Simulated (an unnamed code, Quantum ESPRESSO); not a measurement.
## Mode couplings of Re (P6_3/mmc) in a second program

Wanted: phonons, linewidths and couplings of Re (P6_3/mmc) from a second program. The first relaxation steps of the session are not shown, so no cell shown is the starting entry, unless a step says so.

Method: DFT PBE, scalar-relativistic, plane waves, PAW, in the first sound run; inputs show where later runs differ, in the unnamed code and Quantum ESPRESSO 7.5.

### 1. The cell after earlier relaxation steps

It takes space group P6_3/mmc (No. 194, hexagonal). Conventional cell: a = 2.774 Å, b = 2.774 Å, c = 4.487 Å, α = 90.00°, β = 90.00°, γ = 120.00°. Re has 12 Re at 2.76 to 2.77 Å nearest.

As a file:

```cif
data_structure
_symmetry_space_group_name_H-M 'P 1'
_symmetry_Int_Tables_number 1
_cell_length_a 2.7738
_cell_length_b 2.7738
_cell_length_c 4.4869
_cell_angle_alpha 90.000
_cell_angle_beta 90.000
_cell_angle_gamma 120.000
_cell_volume 29.90
loop_
_atom_site_label
_atom_site_type_symbol
_atom_site_fract_x
_atom_site_fract_y
_atom_site_fract_z
_atom_site_occupancy
Re1 Re 0.33333 0.66667 0.25000 1
Re2 Re 0.66667 0.33333 0.75000 1
```

### 2. Tight relaxation

Phonons are second derivatives about the minimum, so the remaining forces must be small: the thresholds are tightened. Earlier relaxation steps are not shown.

File input.yaml:

```yaml
crystal:
  lattice:
    - [2.7737863577, 0.0, 0.0]
    - [-1.3868931789, 2.4021694505, 0.0]
    - [0.0, 0.0, 4.4868889492]
  atoms:
    - { symbol: Re, position: [0.3333333333, 0.6666666667, 0.25] }
    - { symbol: Re, position: [0.6666666667, 0.3333333333, 0.75] }
kpoints:
  mp_grid: { grid: [12, 12, 8] }
hamiltonian:
  xc: pbe
scf:
  occupations: { method: methfessel_paxton, width: 0.2 }
output:
  forces: true
  stress: true
  eigenvalues: true
relax:
  adjacent_minimum: "off"
  f_tol: 0.001
  max_steps: 60
  cell: { stress_tol: 0.01 }
```

Launch:

```bash
$ dft run input.yaml --threads 4 --pin off --max-ram 8192MiB --backend cpu --events-out ev --progress --plain --runs-dir out
```

Numbers of over 12 decimals in the logs are rounded to 6 here.

The program printed:

```text
[the first part of the log is left out]
  E_hartree    = 551.062076
  E_xc         = -807.728518
  E_vxc        = -607.864880  (∫ρ·V_xc dr)
  E_paw        = -17317.851522  (= ΣΔE_a)
  E_vpaw       = -286.744555  (= ΣTr[D̂ρ^β])
  E_aug_tail   = -0.000148  (compensation charges beyond the density's cutoff)
  E_ewald      = -3798.753086
  E_smearing   = 0.002941  (= −TS)
  E_closure    = 0.000000  (closes the sum)
  Σ components = -21736.158890   (vs F -21736.158890, Δ=0.00e0)
--- Forces (eV/Å), atoms counted from 1 ---
  atom   1  Re    -0.00000000     0.00000000     0.00000000
  atom   2  Re     0.00000000    -0.00000000     0.00000000
  max |Σ_I F_I| component: 2.31e-17 eV/Å
--- Stress (GPa, compression-positive) ---
       -0.007498       0.000000       0.000000
        0.000000      -0.007498       0.000000
        0.000000       0.000000      -0.007997
  P = ⅓ Tr σ = -0.0077 GPa (-0.077 kbar)
--- Band table (eV; the first three rows and the last of 95) ---
  k-point 0: bands = ["-56.2304", "-56.1166", "-18.7094", "-17.7058", "-17.7058", "-17.5408", "-17.5408", "-17.5273", "13.7973", "17.0374", "21.9911", "22.0254", "22.0254", "22.8364", "22.8364", "23.7722", "23.7722", "24.1029", "26.8636"]
  k-point 1: bands = ["-56.2261", "-56.1210", "-18.6671", "-17.6996", "-17.6996", "-17.5753", "-17.5472", "-17.5472", "13.9811", "17.0434", "21.8831", "21.9403", "21.9403", "22.7241", "22.7241", "23.5916", "24.0239", "24.0239", "26.8804"]
  k-point 2: bands = ["-56.2139", "-56.1334", "-18.5457", "-17.7107", "-17.6818", "-17.6818", "-17.5652", "-17.5652", "14.5057", "17.0031", "21.6072", "21.8148", "21.8148", "22.4519", "22.4519", "22.5153", "24.6252", "24.6252", "26.8404"]
  k-point 94: bands = ["-56.0946", "-56.0946", "-18.4690", "-18.4690", "-18.2255", "-18.2255", "-17.7424", "-17.7424", "19.0972", "19.0972", "19.9035", "19.9035", "21.4354", "21.4354", "23.6210", "23.6210", "26.8601", "26.8601", "32.9381"]
--- Relaxed structure (3 steps of the walk, 2 accepted, 1 SCFs on fresh bases) ---
  F+E_penalty+E_count = -21736.15888965 eV   max|allowed force component| = 5.089e-17 eV/Å   (the final SCF, on the basis selected at the relaxed cell)
  cell:  # Å, volume = 29.8922 Å³
    - [2.772912, 2.8858455063446754e-11, 0]
    - [-1.386456, 2.401412, 0]
    - [0, 0, 4.489059]
  atoms:
    - { symbol: Re, position: [0.333333, 0.666667, 0.25] }
    - { symbol: Re, position: [0.666667, 0.333333, 0.75] }
```

Run time: 4.7 s. Hardware: 4 threads of Arm Neoverse V1, shared host; peak memory 0.35 GiB.

Little changed from the start: no atom moved by 0.005 Å and no cell edge by 0.1 %.

This step gave:

* pressure: -0.007664 GPa
* volume per atom: 14.95 Å³
* metallic on mesh: yes
* gap on the k-mesh: 0 eV

The largest force is now zero by symmetry and the largest stress component 0.0080 GPa.

### 3. Ground state with pw.x

ph.x needs a tightly converged ground state on the same k mesh; the cell is that of the step before.

This step: DFT PBE, scalar-relativistic, plane waves, GBRV ultrasoft pseudopotentials (Quantum ESPRESSO 7.5).

File pw.in:

```
&control
   calculation = 'scf'
   prefix = 'x'
   outdir = './tmp'
   pseudo_dir = './pseudo'
   tprnfor = .true.
   tstress = .true.
/
&system
   ibrav = 4
   celldm(1) = 5.24004471
   celldm(3) = 1.61889699
   nat = 2
   ntyp = 1
   ecutwfc = 45.0
   ecutrho = 360.0
   occupations = 'smearing'
   smearing = 'fd'
   degauss = 0.00734986
   nbnd = 25
/
&electrons
   conv_thr = 1.0d-11
   mixing_beta = 0.5
/
ATOMIC_SPECIES
 Re    186.2070  Re.upf
ATOMIC_POSITIONS crystal
 Re     0.333333333   0.666666667   0.250000000
 Re     0.666666667   0.333333333   0.750000000
K_POINTS automatic
 12 12 6 0 0 0
```

Launch:

```bash
$ OMP_NUM_THREADS=1 mpirun -n 4 pw.x -nk 4 -in pw.in > pw.x.log
```

The program printed:

```text
Program PWSCF v.7.5

     This program is part of the open-source Quantum ESPRESSO suite
     for quantum simulation of materials; please cite
         "P. Giannozzi et al., J. Phys.:Condens. Matter 21 395502 (2009);
         "P. Giannozzi et al., J. Phys.:Condens. Matter 29 465901 (2017);
         "P. Giannozzi et al., J. Chem. Phys. 152 154105 (2020);
     in publications or presentations arising from this work. More details at

     G-vector sticks info
     --------------------
     sticks:   dense  smooth     PW     G-vecs:    dense   smooth      PW
     Sum         673     349    109                23271     8245    1485

     Using Slab Decomposition

     bravais-lattice index     =            4
     lattice parameter (alat)  =       5.2400  a.u.
     unit-cell volume          =     201.7227 (a.u.)^3
     number of atoms/cell      =            2
     number of atomic types    =            1
     number of electrons       =        30.00
     number of Kohn-Sham states=           25
     kinetic-energy cutoff     =      45.0000  Ry
     charge density cutoff     =     360.0000  Ry
     scf convergence threshold =      1.0E-11
     mixing beta               =       0.5000
     number of iterations used =            8  plain     mixing
     Exchange-correlation= SLA  PW   PBE  PBE
                           (   1   4   3   4   0   0   0)

     celldm(1)=   5.240045  celldm(2)=   0.000000  celldm(3)=   1.618897
     celldm(4)=   0.000000  celldm(5)=   0.000000  celldm(6)=   0.000000

     crystal axes: (cart. coord. in units of alat)
               a(1) = (   1.000000   0.000000   0.000000 )
               a(2) = (  -0.500000   0.866025   0.000000 )
               a(3) = (   0.000000   0.000000   1.618897 )

     reciprocal axes: (cart. coord. in units 2 pi/alat)
               b(1) = (  1.000000  0.577350 -0.000000 )
               b(2) = (  0.000000  1.154701  0.000000 )
               b(3) = (  0.000000 -0.000000  0.617705 )

     PseudoPot. # 1 for Re read from file:
     ./pseudo/Re.upf
     Pseudo is Ultrasoft + core correction, Zval = 15.0
     Using radial grid of  981 points,  8 beta functions with:
                l(1) =   0
                l(2) =   0
                l(3) =   1
                l(4) =   1
                l(5) =   2
                l(6) =   2
                l(7) =   3
                l(8) =   3
     Q(r) pseudized with  8 coefficients,  rinner =    1.150   1.150   1.150
                                                       1.150   1.150   1.150
                                                       1.150

     atomic species   valence    mass     pseudopotential
     Re               15.00   186.20700     Re( 1.00)

     24 Sym. Ops., with inversion, found (12 have fractional translation)

   Cartesian axes

     site n.     atom                  positions (alat units)
         1        Re     tau(   1) = (  -0.0000000   0.5773503   0.4047242  )
         2        Re     tau(   2) = (   0.5000000   0.2886751   1.2141727  )

     number of k points=    76  Fermi-Dirac smearing, width (Ry)=  0.0073
                       cart. coord. in units 2pi/alat
        k(    1) = (   0.0000000   0.0000000   0.0000000), wk =   0.0023148
        k(    2) = (   0.0000000   0.0000000   0.1029508), wk =   0.0046296
        k(    3) = (   0.0000000   0.0000000   0.2059015), wk =   0.0046296
        k(    4) = (   0.0000000   0.0000000  -0.3088523), wk =   0.0023148
        k(    5) = (   0.0000000   0.0962250   0.0000000), wk =   0.0138889
        k(    6) = (   0.0000000   0.0962250   0.1029508), wk =   0.0277778
        k(    7) = (   0.0000000   0.0962250   0.2059015), wk =   0.0277778
        k(    8) = (   0.0000000   0.0962250  -0.3088523), wk =   0.0138889
        k(    9) = (   0.0000000   0.1924501   0.0000000), wk =   0.0138889
        k(   10) = (   0.0000000   0.1924501   0.1029508), wk =   0.0277778
        k(   11) = (   0.0000000   0.1924501   0.2059015), wk =   0.0277778
        k(   12) = (   0.0000000   0.1924501  -0.3088523), wk =   0.0138889
        k(   13) = (   0.0000000   0.2886751   0.0000000), wk =   0.0138889
        k(   14) = (   0.0000000   0.2886751   0.1029508), wk =   0.0277778
        k(   15) = (   0.0000000   0.2886751   0.2059015), wk =   0.0277778
        k(   16) = (   0.0000000   0.2886751  -0.3088523), wk =   0.0138889
[...]
k(   69) = (   0.2500000   0.5292377   0.0000000), wk =   0.0277778
        k(   70) = (   0.2500000   0.5292377   0.1029508), wk =   0.0555556
        k(   71) = (   0.2500000   0.5292377   0.2059015), wk =   0.0555556
        k(   72) = (   0.2500000   0.5292377  -0.3088523), wk =   0.0277778
        k(   73) = (   0.3333333   0.5773503   0.0000000), wk =   0.0046296
        k(   74) = (   0.3333333   0.5773503   0.1029508), wk =   0.0092593
        k(   75) = (   0.3333333   0.5773503   0.2059015), wk =   0.0092593
        k(   76) = (   0.3333333   0.5773503  -0.3088523), wk =   0.0046296

     Dense  grid:    23271 G-vectors     FFT dimensions: (  32,  32,  54)

     Smooth grid:     8245 G-vectors     FFT dimensions: (  24,  24,  40)

     Initial potential from superposition of free atoms

     starting charge      28.9999, renormalised to      30.0000

     negative rho (up, down):  2.631E-01 0.000E+00
     Starting wfcs are   26 randomized atomic wfcs

     Self-consistent Calculation

     iteration #  1     ecut=    45.00 Ry     beta= 0.50
     Davidson diagonalization with overlap
     ethr =  1.00E-02,  avg # of iterations =  5.0

     negative rho (up, down):  2.716E-01 0.000E+00

     total energy              =    -381.25927559 Ry
     estimated scf accuracy    <       0.38482621 Ry

     iteration #  2     ecut=    45.00 Ry     beta= 0.50
     Davidson diagonalization with overlap
     ethr =  1.28E-03,  avg # of iterations =  2.1

     negative rho (up, down):  2.712E-01 0.000E+00

     total energy              =    -381.31504733 Ry
     estimated scf accuracy    <       0.00630495 Ry

     iteration #  3     ecut=    45.00 Ry     beta= 0.50
     Davidson diagonalization with overlap
     ethr =  2.10E-05,  avg # of iterations =  4.5

     negative rho (up, down):  2.701E-01 0.000E+00

     total energy              =    -381.31707292 Ry
     estimated scf accuracy    <       0.00022770 Ry

     iteration #  4     ecut=    45.00 Ry     beta= 0.50
     Davidson diagonalization with overlap
     ethr =  7.59E-07,  avg # of iterations =  3.3

     negative rho (up, down):  2.701E-01 0.000E+00

[...]
Davidson diagonalization with overlap
     ethr =  7.59E-12,  avg # of iterations =  3.6

     negative rho (up, down):  2.701E-01 0.000E+00

     total energy              =    -381.31711417 Ry
     estimated scf accuracy    <          2.1E-10 Ry

     iteration #  8     ecut=    45.00 Ry     beta= 0.50
     Davidson diagonalization with overlap
     ethr =  6.89E-13,  avg # of iterations =  2.0

     negative rho (up, down):  2.701E-01 0.000E+00

     End of self-consistent calculation

          k = 0.0000 0.0000 0.0000 (  1039 PWs)   bands (ev):

   -55.9628 -55.8498 -18.3761 -17.3789 -17.3789 -17.2148 -17.2148 -17.1987
    14.1596  17.4106  22.3704  22.4030  22.4030  23.2132  23.2132  24.1508
    24.1508  24.4669  27.2382  27.2382  33.6593  37.3482  39.2834  40.8093
    45.8825

          k = 0.0000 0.0000 0.1030 (  1044 PWs)   bands (ev):

   -55.9553 -55.8574 -18.3018 -17.3680 -17.3680 -17.2827 -17.2259 -17.2259
    14.4830  17.4134  22.1839  22.2714  22.2714  23.0221  23.0221  23.6225
    24.5754  24.5754  27.2568  27.2568  34.9458  36.7950  39.8522  40.6132
    43.6710

          k = 0.0000 0.0000 0.2059 (  1032 PWs)   bands (ev):

   -55.9347 -55.8782 -18.0958 -17.5080 -17.3382 -17.3382 -17.2561 -17.2561
    15.3650  17.2353  21.7746  22.1614  22.1614  22.2154  22.6219  22.6219
    25.4886  25.4886  27.0767  27.0767  36.5652  37.7244  38.4016  42.3799
    42.8573

          k = 0.0000 0.0000-0.3089 (  1038 PWs)   bands (ev):

   -55.9065 -55.9065 -17.8067 -17.8067 -17.2972 -17.2972 -17.2972 -17.2972
    16.4827  16.4827  21.5788  21.5788  22.2837  22.2837  22.2837  22.2837
    26.4407  26.4407  26.4407  26.4407  37.0889  37.0889  41.0593  41.0593
    43.4985

          k = 0.0000 0.0962 0.0000 (  1039 PWs)   bands (ev):

   -55.9565 -55.8469 -18.3510 -17.4379 -17.3978 -17.2760 -17.2237 -17.2091
    14.4412  17.6728  21.8283  22.6567  22.8397  23.0330  23.4329  23.4531
    23.9406  24.0901  27.3797  28.3510  33.6455  37.9681  39.6768  41.2916
    43.5766

          k = 0.0000 0.0962 0.1030 (  1051 PWs)   bands (ev):

   -55.9492 -55.8543 -18.2809 -17.4251 -17.3863 -17.3343 -17.2425 -17.2355
[...]
42.9834

          k = 0.0000 0.0962 0.2059 (  1032 PWs)   bands (ev):

[...]
42.9366

          k = 0.0000 0.0962-0.3089 (  1034 PWs)   bands (ev):

[...]
43.3659

          k = 0.0000 0.1925 0.0000 (  1036 PWs)   bands (ev):

[...]
42.4415

          k = 0.0000 0.1925 0.1030 (  1040 PWs)   bands (ev):

[...]
42.7874

          k = 0.0000 0.1925 0.2059 (  1037 PWs)   bands (ev):

[...]
42.9252

          k = 0.0000 0.1925-0.3089 (  1030 PWs)   bands (ev):

[...]
43.4594

          k = 0.0000 0.2887 0.0000 (  1026 PWs)   bands (ev):

[...]
42.8865

          k = 0.0000 0.2887 0.1030 (  1029 PWs)   bands (ev):

[...]
42.0167

          k = 0.0000 0.2887 0.2059 (  1039 PWs)   bands (ev):

[...]
42.4562

          k = 0.0000 0.2887-0.3089 (  1038 PWs)   bands (ev):

[...]
k = 0.0000 0.3849 0.0000 (  1022 PWs)   bands (ev):

[...]
k = 0.0000 0.3849 0.1030 (  1031 PWs)   bands (ev):

[...]
k = 0.0000 0.3849 0.2059 (  1022 PWs)   bands (ev):

[...]
k = 0.0000 0.3849-0.3089 (  1026 PWs)   bands (ev):

[...]
k = 0.0000 0.4811 0.0000 (  1030 PWs)   bands (ev):

[...]
k = 0.0000 0.4811-0.3089 (  1026 PWs)   bands (ev):

[...]
k = 0.0000-0.5774 0.0000 (  1024 PWs)   bands (ev):

[...]
k = 0.0000-0.5774 0.1030 (  1030 PWs)   bands (ev):

[...]
k = 0.0000-0.5774 0.2059 (  1030 PWs)   bands (ev):

[...]
k = 0.0000-0.5774-0.3089 (  1032 PWs)   bands (ev):

[...]
k = 0.0833 0.1443-0.3089 (  1030 PWs)   bands (ev):

[...]
k = 0.0833 0.2406-0.3089 (  1036 PWs)   bands (ev):

[...]
k = 0.0833 0.3368-0.3089 (  1032 PWs)   bands (ev):

[...]
k = 0.0833 0.4330-0.3089 (  1028 PWs)   bands (ev):

[...]
k = 0.0833 0.5292-0.3089 (  1024 PWs)   bands (ev):

[...]
k = 0.1667 0.2887-0.3089 (  1030 PWs)   bands (ev):

[...]
k = 0.1667 0.3849-0.3089 (  1028 PWs)   bands (ev):

[...]
k = 0.1667 0.4811-0.3089 (  1028 PWs)   bands (ev):

[...]
k = 0.1667 0.5774-0.3089 (  1030 PWs)   bands (ev):

[...]
k = 0.2500 0.4330 0.1030 (  1025 PWs)   bands (ev):

[...]
k = 0.2500 0.4330 0.2059 (  1026 PWs)   bands (ev):

[...]
k = 0.2500 0.4330-0.3089 (  1028 PWs)   bands (ev):

[...]
k = 0.2500 0.5292 0.0000 (  1020 PWs)   bands (ev):

[...]
39.6962

          k = 0.2500 0.5292 0.1030 (  1018 PWs)   bands (ev):

[...]
40.2682

          k = 0.2500 0.5292 0.2059 (  1026 PWs)   bands (ev):

[...]
41.2420

          k = 0.2500 0.5292-0.3089 (  1030 PWs)   bands (ev):

[...]
42.1033

          k = 0.3333 0.5774 0.0000 (  1008 PWs)   bands (ev):

[...]
40.3043

          k = 0.3333 0.5774 0.1030 (  1023 PWs)   bands (ev):

[...]
19.0588  19.8378  19.8378  20.6439  21.8175  21.8175  23.8181  26.4574
    27.0487  27.0487  30.6563  30.6563  33.1361  37.8284  37.8284  38.2434
    40.9211

          k = 0.3333 0.5774 0.2059 (  1020 PWs)   bands (ev):

   -55.8280 -55.8280 -18.0972 -18.0972 -17.9851 -17.8071 -17.4583 -17.4583
    19.5936  19.5936  19.6356  20.6031  21.8029  21.8029  23.7362  24.9792
    27.2090  27.2090  31.8087  31.8087  34.8485  35.8100  35.8100  37.4562
    42.5235

          k = 0.3333 0.5774-0.3089 (  1038 PWs)   bands (ev):

   -55.8280 -55.8280 -18.1383 -18.1383 -17.8968 -17.8968 -17.4138 -17.4138
    19.4754  19.4754  20.2773  20.2773  21.8080  21.8080  23.9962  23.9962
    27.2341  27.2341  33.3046  33.3046  34.0706  34.0706  36.3558  36.3558
    43.5695

     the Fermi energy is    23.9333 ev

!    total energy              =    -381.31711417 Ry
     estimated scf accuracy    <          8.0E-12 Ry
     smearing contrib. (-TS)   =      -0.00411696 Ry
     internal energy E=F+TS    =    -381.31299721 Ry

     The total energy is F=E-TS. E is the sum of the following terms:
     one-electron contribution =     -34.26866084 Ry
     hartree contribution      =      37.31246163 Ry
     xc contribution           =    -105.15359611 Ry
     ewald contribution        =    -279.20320189 Ry

     convergence has been achieved in   8 iterations

     negative rho (up, down):  2.701E-01 0.000E+00

     Forces acting on atoms (cartesian axes, Ry/au):

     atom    1 type  1   force =     0.00000000    0.00000000    0.00000000
     atom    2 type  1   force =     0.00000000    0.00000000    0.00000000

     Total force =     0.000000     Total SCF correction =     0.000000

     Computing stress (Cartesian axis) and pressure

     negative rho (up, down):  2.701E-01 0.000E+00
          total   stress  (Ry/bohr**3)                   (kbar)     P=        2.29
   0.00001602   0.00000000  -0.00000000            2.36        0.00       -0.00
   0.00000000   0.00001602  -0.00000000            0.00        2.36       -0.00
  -0.00000000   0.00000000   0.00001465           -0.00        0.00        2.16

     Writing all to output data dir ./tmp/x.save/ :
     XML data file, charge density, pseudopotentials, collected wavefunctions

   JOB DONE.
```

This step gave:

```
pressure : 0.2293 GPa
```

With these potentials, mesh and smearing the cell is at 0.23 GPa.

[end of part 1 of 4]

[Logs are printed without paths, hosts, clocks, repeated set-up lines and the standing remarks that a program may print on its own settings, such as how far it seeks lower states.]

[Hosts, paths, dates, database ids (printed as entryN), source tags and the programs' standing remarks are cut or masked in the printed files.]
